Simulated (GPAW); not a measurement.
# Work function of CO/Ir(110) at several levels

Wanted: work functions and dipole of CO/Ir(110), with the cost of each level.

Method: GPAW, PAW setups; slab in vacuum, relaxation, in the first sound run; inputs show where later runs differ, in GPAW 26.7.0.

### 1. Starting point

The cell holds 7 atoms: 5 Ir, 1 C and 1 O. Cell: a = 3.840 Å, b = 2.715 Å, c = 22.761 Å, α = 90.0°, β = 90.0°, γ = 90.0°. Vacuum lies along c.

### 2. Relaxation

The atoms are relaxed first, since the surface dipole, and with it the work function, follows the positions of the outer layers. The lowest 3 atoms are held at bulk positions and keep their forces.

run.py reads:

```python
import json
import numpy as np
from ase import Atoms
from ase.constraints import FixAtoms
from ase.optimize import BFGS
from gpaw import GPAW, PW

slab = Atoms(
    ['Ir', 'Ir', 'Ir', 'Ir', 'Ir', 'C', 'O'],
    positions=[
        [0.00000, 0.00000, 7.00000],
        [1.92000, 1.35765, 8.35765],
        [0.00000, 0.00000, 9.71529],
        [1.92000, 1.35765, 11.07294],
        [0.00000, 0.00000, 12.43058],
        [0.00000, 0.00000, 14.60058],
        [0.00000, 0.00000, 15.76058]],
    cell=[[3.84, 0.0, 0.0], [0.0, 2.71529, 0.0], [0.0, 0.0, 22.76058]],
    pbc=[True, True, False])

slab.calc = GPAW(mode=PW(500), xc='PBE', kpts={'size': (8, 12, 1), 'gamma': True},
                 occupations={'name': 'fermi-dirac', 'width': 0.1}, nbands='160%',
                 convergence={'density': 1e-05}, maxiter=200,
                 poissonsolver={'dipolelayer': 'xy'},
                 symmetry={'tolerance': 1e-3, 'extra_ids': [1, 1, 1, 0, 0, 0, 0]}, txt='slab.txt')
result = {}
slab.set_constraint(FixAtoms([0, 1, 2]))
path = []
opt = BFGS(slab, maxstep=0.2)
opt.attach(lambda: path.append((slab.get_potential_energy(), slab.positions.tolist(), slab.get_forces().tolist())))
result['relaxed'] = bool(opt.run(fmax=0.03, steps=40))
result['path'] = path
energy = slab.get_potential_energy()
fermi = slab.calc.get_fermi_level()
v = slab.calc.get_electrostatic_potential().mean((0, 1)) - fermi
n = slab.calc.get_pseudo_density().mean((0, 1))
L = slab.cell[2, 2]
z = np.arange(len(v)) * L / len(v)
low, high = slab.positions[:, 2].min(), slab.positions[:, 2].max()
below, above = np.interp([low - 4.8, high + 4.8], z, v)
slopes = [np.interp(x, z, np.gradient(v, z)) for x in (low - 4.8, high + 4.8)]
eps = np.array([[slab.calc.get_eigenvalues(k, s) for k in range(len(slab.calc.get_ibz_k_points()))]
                for s in range(slab.calc.get_number_of_spins())]) - fermi
top, bottom = eps[eps < 0].max(), eps[eps > 0].min()
dipole = slab.get_dipole_moment()[2]
print(f'energy {energy:.4f} eV, Fermi level {fermi:.4f} eV, dipole {dipole:.5f} e A')
print(f'potential 4.8 A off the faces, from the Fermi level: lower {below:.4f} eV, upper {above:.4f} eV')
print(f'slope of the potential there: lower {slopes[0]:.5f}, upper {slopes[1]:.5f} eV/A')
print(f'nearest levels on the mesh: {top:.4f} and {bottom:.4f} eV')
print('magnetic moment', round(slab.get_magnetic_moment(), 3))
result.update(energy=energy, fermi=fermi, dipole=dipole, below=below, above=above, slopes=slopes, edges=[top, bottom],
              z=z.tolist(), v=v.tolist(), n=n.tolist(), positions=slab.positions.tolist(),
              forces=slab.get_forces(apply_constraint=False).tolist(), moments=slab.get_magnetic_moments().tolist())
json.dump(result, open('result.json', 'w'))
```

The run is started by

```sh
$ OMP_NUM_THREADS=1 OPENBLAS_NUM_THREADS=1 python run.py
```

Output:

```text
Step          Energy          fmax
BFGS:    0      -59.196336        2.106096
BFGS:    1      -59.319221        2.398594
BFGS:    2      -59.425519        5.828733
BFGS:    3      -59.634948        1.482101
BFGS:    4      -59.717135        0.914363
BFGS:    5      -59.752959        1.479487
BFGS:    6      -59.773082        0.923886
BFGS:    7      -59.810627        0.469769
BFGS:    8      -59.829321        0.472301
BFGS:    9      -59.837344        0.535514
BFGS:   10      -59.850509        0.508732
BFGS:   11      -59.861260        0.381759
BFGS:   12      -59.871323        0.218550
BFGS:   13      -59.873527        0.083101
BFGS:   14      -59.873811        0.005534
energy -59.7588 eV, Fermi level 1.0383 eV, dipole -0.07093 e A
potential 4.8 A off the faces, from the Fermi level: lower 5.2773 eV, upper 6.5153 eV
slope of the potential there: lower -0.00006, upper 0.00088 eV/A
nearest levels on the mesh: -0.0003 and 0.0149 eV
magnetic moment 0.0
```

It took 89 min on 1 thread of Arm Neoverse V2, shared host; peak memory 0.51 GiB.

This run has no spin polarisation, although Ir can carry a moment.

Relaxation path:

```csv
step,energy less that of the first step (eV),largest force (eV/Å)
1,0.0000,2.1061
2,-0.1215,2.3986
3,-0.2178,5.8287
4,-0.4336,1.4821
5,-0.5143,0.9144
6,-0.5488,1.4795
7,-0.5698,0.9239
8,-0.6099,0.4698
9,-0.6307,0.4723
10,-0.6391,0.5355
11,-0.6524,0.5087
12,-0.6635,0.3818
13,-0.6749,0.2185
14,-0.6768,0.0831
15,-0.6771,0.0055
```

The atoms that moved most (Å):

```csv
atom,dx,dy,dz,length
O7,0.000,0.000,-0.332,0.332
C6,0.000,0.000,-0.330,0.330
Ir4,0.000,0.000,0.046,0.046
Ir5,0.000,0.000,-0.021,0.021
```

Final coordinates:

```cif
data_structure
_symmetry_space_group_name_H-M 'P 1'
_symmetry_Int_Tables_number 1
_cell_length_a 3.8400
_cell_length_b 2.7153
_cell_length_c 22.7606
_cell_angle_alpha 90.000
_cell_angle_beta 90.000
_cell_angle_gamma 90.000
_cell_volume 237.32
loop_
_atom_site_label
_atom_site_type_symbol
_atom_site_fract_x
_atom_site_fract_y
_atom_site_fract_z
_atom_site_occupancy
Ir1 Ir 0.00000 0.00000 0.30755 1
Ir2 Ir 0.50000 0.50000 0.36720 1
Ir3 Ir 0.00000 0.00000 0.42685 1
Ir4 Ir 0.50000 0.50000 0.48853 1
Ir5 Ir 0.00000 0.00000 0.54524 1
C6 C 0.00000 0.00000 0.62696 1
O7 O 0.00000 0.00000 0.67787 1
```

Numbers from this step:

- dipole along the normal: -0.07093 e·Å
- levels nearest the Fermi level on the mesh: -3.34e-4, 0.01493 eV from the Fermi level
- upper work function: 6.515 eV
- lower work function: 5.277 eV

The electrostatic potential energy of an electron (without an applied field's), less the Fermi level, planar mean oscillates, so the rows of the table below give means over windows of 1.33 Å about each position, cut where the curve ends. Its maxima inside the range that stand out by 2 % of the span (Å: eV): 7.7: -10.1, 9.0: -10.7, 10.4: -9.68, 11.8: -11.9, 13.6: 1.93, 14.9: 0.882. Its minima: 7.0: -17.7, 8.3: -18.9, 9.7: -18.7, 11.1: -19.0, 12.3: -17.9, 14.3: -6.43, 15.5: -4.52.

Table of electrostatic potential energy of an electron (without an applied field's), less the Fermi level, planar mean by z; means over each step:

```csv
z (Å),"electrostatic potential energy of an electron (without an applied field's), less the Fermi level, planar mean (eV)"
0.67,5.37
2.00,5.28
3.33,5.27
4.66,5.12
5.99,0.132
7.32,-13.7
8.64,-14.7
9.98,-14.3
11.30,-15.2
12.64,-11.3
13.96,-1.81
15.30,-0.746
16.62,6.08
17.95,6.51
19.29,6.51
20.62,6.52
21.95,6.48
```

The pseudo valence density, planar mean oscillates, so the rows of the table below give means over windows of 0.5 Å about each position, cut where the curve ends. Its maxima inside the range that stand out by 2 % of the span (Å: e/Å³): 7.02: 1.45, 8.35: 1.50, 9.67: 1.49, 11.19: 1.48, 12.33: 1.45, 15.36: 0.632. Its minima: 7.59: 0.714, 9.10: 0.699, 10.43: 0.653, 11.76: 0.740, 13.47: 0.240.

The pseudo valence density, planar mean by z; means over each step:

```csv
z (Å),"pseudo valence density, planar mean (e/Å³)"
3.0,5.4e-5
3.5,2.0e-4
4.0,7.5e-4
4.5,0.00267
5.0,0.0105
5.5,0.0406
6.0,0.158
6.5,0.631
7.0,1.28
7.5,0.860
8.0,1.03
8.5,1.28
9.0,0.778
9.5,1.21
10.0,1.11
10.5,0.756
11.0,1.30
11.5,1.02
12.0,0.994
12.5,1.25
13.0,0.513
13.5,0.257
14.0,0.277
14.5,0.287
15.0,0.435
15.5,0.570
16.0,0.212
16.5,0.0316
17.0,0.00385
17.5,4.7e-4
18.0,6.7e-5
```

The relaxation lowered the energy of the cell by 0.677 eV (energies extrapolated to zero smearing; the optimiser's log prints free energies). The largest force left on a free atom is 0.0055 eV/Å.

### 3. Plane waves, PBE

With the geometry fixed, the planar mean of the potential gives the vacuum level on each side.

This step: GPAW, PAW setups; slab in vacuum (GPAW 26.7.0).

run.py: that of step 2 with these lines changed.

```diff
@@ -3,4 +3,2 @@
 from ase import Atoms
-from ase.constraints import FixAtoms
-from ase.optimize import BFGS
 from gpaw import GPAW, PW
@@ -13,6 +11,6 @@
         [0.00000, 0.00000, 9.71529],
-        [1.92000, 1.35765, 11.07294],
-        [0.00000, 0.00000, 12.43058],
-        [0.00000, 0.00000, 14.60058],
-        [0.00000, 0.00000, 15.76058]],
+        [1.92000, 1.35765, 11.11916],
+        [-0.00000, 0.00000, 12.40999],
+        [-0.00000, -0.00000, 14.27008],
+        [0.00000, 0.00000, 15.42878]],
     cell=[[3.84, 0.0, 0.0], [0.0, 2.71529, 0.0], [0.0, 0.0, 22.76058]],
@@ -24,10 +22,4 @@
                  poissonsolver={'dipolelayer': 'xy'},
-                 symmetry={'tolerance': 1e-3, 'extra_ids': [1, 1, 1, 0, 0, 0, 0]}, txt='slab.txt')
+                 symmetry={'tolerance': 1e-3}, txt='slab.txt')
 result = {}
-slab.set_constraint(FixAtoms([0, 1, 2]))
-path = []
-opt = BFGS(slab, maxstep=0.2)
-opt.attach(lambda: path.append((slab.get_potential_energy(), slab.positions.tolist(), slab.get_forces().tolist())))
-result['relaxed'] = bool(opt.run(fmax=0.03, steps=40))
-result['path'] = path
 energy = slab.get_potential_energy()
```

Output:

```text
energy -59.7588 eV, Fermi level 1.0383 eV, dipole -0.07103 e A
potential 4.8 A off the faces, from the Fermi level: lower 5.2773 eV, upper 6.5154 eV
slope of the potential there: lower -0.00009, upper 0.00085 eV/A
nearest levels on the mesh: -0.0004 and 0.0149 eV
magnetic moment 0.0
```

The job ended after 9.7 min (1 thread; peak memory 0.49 GiB).

Numbers from this step:

```yaml
dipole_along_the_normal: -0.07103 e·Å
levels_nearest_the_fermi_level_on_the_mesh: -3.65e-4, 0.01492 eV from the Fermi level
```

The electrostatic potential energy of an electron (without an applied field's), less the Fermi level, planar mean oscillates, so the rows of the table below give means over windows of 1.33 Å about each position, cut where the curve ends. Its maxima inside the range that stand out by 2 % of the span (Å: eV): 7.7: -10.1, 9.0: -10.7, 10.4: -9.68, 11.8: -11.9, 13.6: 1.93, 14.9: 0.882. Its minima: 7.0: -17.7, 8.3: -18.9, 9.7: -18.7, 11.1: -19.0, 12.3: -17.9, 14.3: -6.43, 15.5: -4.52.

Table of electrostatic potential energy of an electron (without an applied field's), less the Fermi level, planar mean by z; means over each step:

```csv
z (Å),"electrostatic potential energy of an electron (without an applied field's), less the Fermi level, planar mean (eV)"
0.67,5.37
2.00,5.28
3.33,5.27
4.66,5.12
5.99,0.132
7.32,-13.7
8.64,-14.7
9.98,-14.3
11.30,-15.2
12.64,-11.3
13.96,-1.80
15.30,-0.746
16.62,6.08
17.95,6.51
19.29,6.51
20.62,6.52
21.95,6.48
```

The pseudo valence density, planar mean oscillates, so the rows of the table below give means over windows of 1 Å about each position, cut where the curve ends. Its maxima inside the range that stand out by 2 % of the span (Å: e/Å³): 7.0: 1.45, 8.3: 1.50, 9.7: 1.49, 11.2: 1.48, 12.3: 1.45, 15.4: 0.632. Its minima: 7.6: 0.714, 9.1: 0.699, 10.4: 0.653, 11.8: 0.740, 13.5: 0.240.

Pseudo valence density, planar mean against z; means over each step:

z (Å), pseudo valence density, planar mean (e/Å³) and a bar:
```
        3       0.00 
        4       0.00 
        5       0.01 
        6       0.20 #####
        7       1.09 ############################
        8       1.05 ############################
        9       0.94 ########################
       10       1.08 ############################
       11       1.15 ##############################
       12       1.06 ############################
       13       0.60 ################
       14       0.27 #######
       15       0.44 ############
       16       0.25 #######
       17       0.01 
       18       0.00
```

Force by atom:

```csv
atom,x (eV/Å),y (eV/Å),z (eV/Å),size
Ir1,0.00,0.00,0.74,0.74
Ir2,0.00,0.00,-1.03,1.03
Ir3,0.00,0.00,0.26,0.26
Ir4,0.00,0.00,0.00,0.00
Ir5,0.00,0.00,0.00,0.00
C6,0.00,0.00,0.01,0.01
O7,0.00,0.00,-0.01,0.01
```

The potential is flat to 8.5e-4 eV/Å where it is read, so the vacuum is wide enough.

### 4. Self-consistent run: xc = "revPBE"

The same geometry under revPBE, to see how far the functional moves the levels against the vacuum.

run.py: that of step 3 with these lines changed.

```diff
@@ -18,3 +18,3 @@
 
-slab.calc = GPAW(mode=PW(500), xc='PBE', kpts={'size': (8, 12, 1), 'gamma': True},
+slab.calc = GPAW(mode=PW(500), xc='revPBE', kpts={'size': (8, 12, 1), 'gamma': True},
                  occupations={'name': 'fermi-dirac', 'width': 0.1}, nbands='160%',
```

Output:

```text
energy -56.8574 eV, Fermi level 1.1399 eV, dipole -0.07178 e A
potential 4.8 A off the faces, from the Fermi level: lower 5.1415 eV, upper 6.3924 eV
slope of the potential there: lower -0.00007, upper 0.00093 eV/A
nearest levels on the mesh: -0.0020 and 0.0156 eV
magnetic moment 0.0
```

Run time: 11 min. Hardware: 1 thread; peak memory 0.49 GiB.

This step gave:

| Item | Value |
| --- | --- |
| dipole along the normal | -0.07178 e·Å |
| levels nearest the Fermi level on the mesh | -0.002010, 0.01560 eV from the Fermi level |
| upper work function | 6.392 eV |
| lower work function | 5.141 eV |

The electrostatic potential energy of an electron (without an applied field's), less the Fermi level, planar mean oscillates, so the rows of the table below give means over windows of 1.33 Å about each position, cut where the curve ends. Its maxima inside the range that stand out by 2 % of the span (Å: eV): 7.7: -10.2, 9.0: -10.8, 10.4: -9.73, 11.8: -11.9, 13.6: 1.84, 14.9: 0.771. Its minima: 7.0: -17.7, 8.3: -19.0, 9.7: -18.8, 11.1: -19.0, 12.3: -18.0, 14.3: -6.54, 15.5: -4.63.

The electrostatic potential energy of an electron (without an applied field's), less the Fermi level, planar mean by z; means over each step:

```csv
z (Å),"electrostatic potential energy of an electron (without an applied field's), less the Fermi level, planar mean (eV)"
0.67,5.23
2.00,5.14
3.33,5.14
4.66,4.99
5.99,0.0376
7.32,-13.7
8.64,-14.8
9.98,-14.3
11.30,-15.2
12.64,-11.3
13.96,-1.91
15.30,-0.856
16.62,5.96
17.95,6.39
19.29,6.39
20.62,6.39
21.95,6.36
```

The pseudo valence density, planar mean oscillates, so the rows of the table below give means over windows of 1 Å about each position, cut where the curve ends. Its maxima inside the range that stand out by 2 % of the span (Å: e/Å³): 7.0: 1.46, 8.3: 1.50, 9.7: 1.49, 11.2: 1.48, 12.3: 1.45, 15.4: 0.632. Its minima: 7.6: 0.713, 9.1: 0.699, 10.4: 0.652, 11.8: 0.740, 13.5: 0.240.

Table of pseudo valence density, planar mean by z; means over each step:

```csv
z (Å),"pseudo valence density, planar mean (e/Å³)"
3,6.9e-5
4,8.9e-4
5,0.0123
6,0.202
7,1.09
8,1.05
9,0.935
10,1.08
11,1.15
12,1.06
13,0.602
14,0.269
15,0.443
16,0.253
17,0.00572
18,1.0e-4
```

Force by atom:

```csv
atom,x (eV/Å),y (eV/Å),z (eV/Å),size
Ir1,0.00,0.00,0.54,0.54
Ir2,0.00,0.00,-1.07,1.07
Ir3,0.00,0.00,0.26,0.26
Ir4,0.00,0.00,0.03,0.03
Ir5,0.00,0.00,-0.01,0.01
C6,0.00,0.00,-0.10,0.10
O7,0.00,0.00,0.30,0.30
```

The upper face's work function is 6.392 eV, against 6.515 eV in the first plane-wave PBE run at this geometry.

### 5. Self-consistent run: xc = "RPBE"

The same geometry under RPBE, to see how far the functional moves the levels against the vacuum.

run.py: that of step 4 with these lines changed.

```diff
@@ -18,3 +18,3 @@
 
-slab.calc = GPAW(mode=PW(500), xc='revPBE', kpts={'size': (8, 12, 1), 'gamma': True},
+slab.calc = GPAW(mode=PW(500), xc='RPBE', kpts={'size': (8, 12, 1), 'gamma': True},
                  occupations={'name': 'fermi-dirac', 'width': 0.1}, nbands='160%',
```

Output:

```text
energy -56.2450 eV, Fermi level 1.1538 eV, dipole -0.07292 e A
potential 4.8 A off the faces, from the Fermi level: lower 5.1249 eV, upper 6.3958 eV
slope of the potential there: lower -0.00013, upper 0.00085 eV/A
nearest levels on the mesh: -0.0026 and 0.0159 eV
magnetic moment 0.0
```

Elapsed: 7 min, on 1 thread; peak memory 0.5 GiB.

Numbers from this step:

```
dipole along the normal                    : -0.07292 e·Å
levels nearest the Fermi level on the mesh : -0.002582, 0.01585 eV from the Fermi level
upper work function                        : 6.396 eV
lower work function                        : 5.125 eV
```

The electrostatic potential energy of an electron (without an applied field's), less the Fermi level, planar mean oscillates, so the rows of the table below give means over windows of 1.33 Å about each position, cut where the curve ends. Its maxima inside the range that stand out by 2 % of the span (Å: eV): 7.7: -10.2, 9.0: -10.8, 10.4: -9.75, 11.8: -11.9, 13.6: 1.81, 14.9: 0.750. Its minima: 7.0: -17.7, 8.3: -19.0, 9.7: -18.8, 11.1: -19.0, 12.3: -18.0, 14.3: -6.57, 15.5: -4.65.

The electrostatic potential energy of an electron (without an applied field's), less the Fermi level, planar mean by z; means over each step:

z (Å), electrostatic potential energy of an electron (without an applied field's), less the Fermi level, planar mean (eV) and a bar from the least value:
```
     0.67        5.2 ############################
     2.00        5.1 ############################
     3.33        5.1 ############################
     4.66        5.0 ############################
     5.99        0.0 #####################
     7.32      -13.8 ##
     8.64      -14.8 #
     9.98      -14.4 #
    11.30      -15.3 
    12.64      -11.3 #####
    13.96       -1.9 ##################
    15.30       -0.9 ####################
    16.62        6.0 #############################
    17.95        6.4 ##############################
    19.29        6.4 ##############################
    20.62        6.4 ##############################
    21.95        6.4 ##############################
```

The upper face's work function is 6.396 eV, against 6.515 eV in the first plane-wave PBE run at this geometry.

### 6. Self-consistent run: xc = "vdW-DF2"

The same geometry under vdW-DF2, to see how far the functional moves the levels against the vacuum (the van der Waals functionals take revPBE setups).

run.py: that of step 5 with these lines changed.

```diff
@@ -18,3 +18,3 @@
 
-slab.calc = GPAW(mode=PW(500), xc='RPBE', kpts={'size': (8, 12, 1), 'gamma': True},
+slab.calc = GPAW(mode=PW(500), xc='vdW-DF2', kpts={'size': (8, 12, 1), 'gamma': True},
                  occupations={'name': 'fermi-dirac', 'width': 0.1}, nbands='160%',
```

Output:

```text
energy -853.5426 eV, Fermi level 0.8824 eV, dipole -0.07771 e A
potential 4.8 A off the faces, from the Fermi level: lower 5.6273 eV, upper 6.9813 eV
slope of the potential there: lower -0.00046, upper 0.00087 eV/A
nearest levels on the mesh: -0.0059 and 0.0049 eV
magnetic moment 0.0
```

Wall time 7.4 min (1 thread); peak memory 0.68 GiB.

This step gave:

```yaml
dipole_along_the_normal: -0.07771 e·Å
levels_nearest_the_fermi_level_on_the_mesh: -0.005895, 0.004852 eV from the Fermi level
upper_work_function: 6.981 eV
lower_work_function: 5.627 eV
```

The upper face's work function is 6.981 eV, against 6.515 eV in the first plane-wave PBE run at this geometry.

(Part 1 of 2 ends here.)

[Logs are printed without paths, hosts, clocks, repeated set-up lines and the standing remarks that a program may print on its own settings, such as how far it seeks lower states.]

[Hosts, paths, dates, database ids (printed as entryN), source tags and the programs' standing remarks are cut or masked in the printed files.]
